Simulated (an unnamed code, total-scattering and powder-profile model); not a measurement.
**NaMnBr3: what the settings do to G(r)**

Space group Pm-3m (no. 221), a = 5.2218 Å.

| site | atom | x | y | z |
| --- | --- | --- | --- | --- |
| 3c | Br | 0 | 1/2 | 1/2 |
| 1b | Mn | 1/2 | 1/2 | 1/2 |
| 1a | Na | 0 | 0 | 0 |

A made-up structure: cell and coordinates come from a PBEsol relaxation of a made-up starting structure.

Simulated PDF in the usual small-box form: Gaussian pair peaks weighted by bi bj/⟨b⟩² (atomic numbers for X-rays), the baseline −4πρ₀r, resolution damping and a Fourier cut at Qmax. Base settings: X-ray weights (bi = Z), Uiso Br 0.0058, Mn 0.0086, Na 0.0095 Å², Qmax 18 Å⁻¹, Qdamp 0.04 Å⁻¹, Qbroad 0.01 Å⁻¹, δ₂ 0 Å², r up to 10.0 Å.

Maxima of clear prominence from the shortest distance on (24 at most), r in Å (G in Å⁻²): 2.60 (2.1), 3.69 (7.3), 4.49 (-1.1), 5.22 (2.1), 5.85 (3.2), 6.39 (7.2), 7.39 (2.7), 7.84 (2.2), 8.26 (4.5), 9.02 (-0.4), 9.77 (8.5).

Change: Qmax to 35.

Maxima: 2.61 (2.2), 3.69 (7.7), 4.51 (-1.2), 5.22 (2.2), 5.84 (3.3), 6.39 (7.8), 7.38 (3.1), 7.83 (2.0), 8.26 (4.5), 9.04 (-0.5), 9.77 (9.2). Against the base, the maximum nearest 2.60 Å goes from 2.1 to 2.2 Å⁻² (shells may merge or split there), the r.m.s. of G beyond 7.0 Å goes from 2.76 to 2.78, the largest change of G is -0.6 Å⁻², at 9.9 Å and the ripple well below the shortest distance goes from 0.03 to 0.00. Qmax sets the resolution: a lower cut widens all peaks alike and adds ripples of period 2π/Qmax.

Change: Qmax removed.

Maxima: 2.61 (2.2), 3.69 (7.7), 4.51 (-1.2), 5.22 (2.2), 5.84 (3.3), 6.39 (7.8), 7.38 (3.1), 7.83 (2.0), 8.26 (4.5), 9.04 (-0.5), 9.77 (9.2). Against the base, the maximum nearest 2.60 Å goes from 2.1 to 2.2 Å⁻² (shells may merge or split there), the r.m.s. of G beyond 7.0 Å goes from 2.76 to 2.78, the largest change of G is -0.6 Å⁻², at 9.9 Å and the ripple well below the shortest distance goes from 0.03 to 0.00. Qmax sets the resolution: a lower cut widens all peaks alike and adds ripples of period 2π/Qmax.

Change: Qdamp to 0.005.

Maxima: 2.60 (2.1), 3.69 (7.4), 4.49 (-1.1), 5.22 (2.1), 5.85 (3.3), 6.39 (7.5), 7.39 (2.8), 7.84 (2.3), 8.26 (4.8), 9.02 (-0.4), 9.77 (9.2). Against the base, the maximum nearest 2.60 Å goes from 2.1 to 2.1 Å⁻² (shells may merge or split there), the r.m.s. of G beyond 7.0 Å goes from 2.76 to 2.95 and the largest change of G is +0.6 Å⁻², at 9.8 Å. Qdamp scales G by exp(−(Qdamp r)²/2), so it lowers the near peaks least.

Change: δ₂ to 3.

Maxima: 2.60 (2.9), 3.69 (8.2), 4.13 (-1.4), 4.49 (-0.9), 5.22 (2.3), 5.85 (3.4), 6.39 (7.5), 6.89 (-2.6), 7.39 (2.8), 7.84 (2.3), 8.26 (4.7), 9.02 (-0.3), 9.77 (8.7). Against the base, the maximum nearest 2.60 Å goes from 2.1 to 2.9 Å⁻² (shells may merge or split there), the r.m.s. of G beyond 7.0 Å goes from 2.76 to 2.81, the largest change of G is +0.9 Å⁻², at 3.7 Å and the ripple well below the shortest distance goes from 0.03 to 0.10. δ₂ narrows mostly the nearest peaks, as correlated motion does.

**Question.** One more setting was changed from the base, and the maxima became 3.69 (17.1), 5.22 (5.9), 6.40 (18.2), 7.39 (7.1), 8.25 (12.8), 9.03 (2.1), 9.77 (22.3). Which, and how?

Against the base, the maximum at 2.60 Å is no longer clear, the r.m.s. of G beyond 7.0 Å goes from 2.76 to 7.91 and the largest change of G is +13.4 Å⁻², at 9.8 Å. The change: the radiation to neutrons. Distances stay, weights change with bi bj. Mn scatters neutrons with a negative length, so pairs with the other elements lower G in the neutron run, where the deepest near point is -10.5 Å⁻² at 5.82 Å.

Measured cost of a run of the study that this comes from (unnamed code, cell relaxation, PBEsol, spin-polarised, NaMnBr3, 5 atoms, k-mesh 5×5×5, cutoff 420 eV): 13 s on 4 threads of Arm Neoverse N1, shared host.

[A formula made up here can match a known compound.]
